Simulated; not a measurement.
Entries from a set of simulations; values are calculated unless marked as measured.

**I(V) of Hf(0001) / 4.5 Å vacuum / Mg(0001)**

The cell holds 20 atoms: 10 Hf and 10 Mg. Cell: a = 3.197 Å, b = 3.197 Å, c = 64.891 Å, α = 90.0°, β = 90.0°, γ = 120.0°. It derives from Hf and Mg. Regions: left lead, 10 atoms (10 Hf); right lead, 10 atoms (10 Mg). Vacuum lies along c.

```yaml
method: plane-wave DFT, LDA, PAW files; density and current solved under bias between two reservoirs (Landauer), atoms on ideal sites; PAW set soft_1 (and 2 further levels or steps)
program: unnamed code
settings_of_one_run: cutoff 420 eV, 7×7×1 k-mesh, Fermi-Dirac occupations, smearing width 0.1 eV, left face Hf(0001), right face Mg(0001), gap 4.5 A, plane to plane, PAW set soft 1
cost: 2 runs, 45 min in all on 4 threads of Arm Neoverse V1, shared host (the runs of this entry)
notes: The program’s warnings: bands unlocked at the loops exit and xc potential rough in thin density. Spin-orbit coupling is left out, which matters for Hf.
conductance_at_0_v: 1.2e14 S/m²
current_density_at_minus_0p6_v: -6.43e13 A/m²
current_density_at_minus_0p3_v: -2.80e13 A/m²
current_density_at_0p3_v: 3.52e13 A/m²
current_density_at_0p6_v: 7.93e13 A/m²
voltage_drop_at_0p6_v: 0.437 V
```

The junction passes 7.9e13 A/m² at 0.6 V and has a conductance of 1.2e14 S/m² at 0 V. With 0.13 G0 per surface cell the junction lies between tunnelling and contact.

[Logs are printed without paths, hosts, clocks, repeated set-up lines and the standing remarks that a program may print on its own settings, such as how far it seeks lower states.]

[Hosts, paths, dates, database ids (printed as entryN), source tags and the programs' standing remarks are cut or masked in the printed files.]
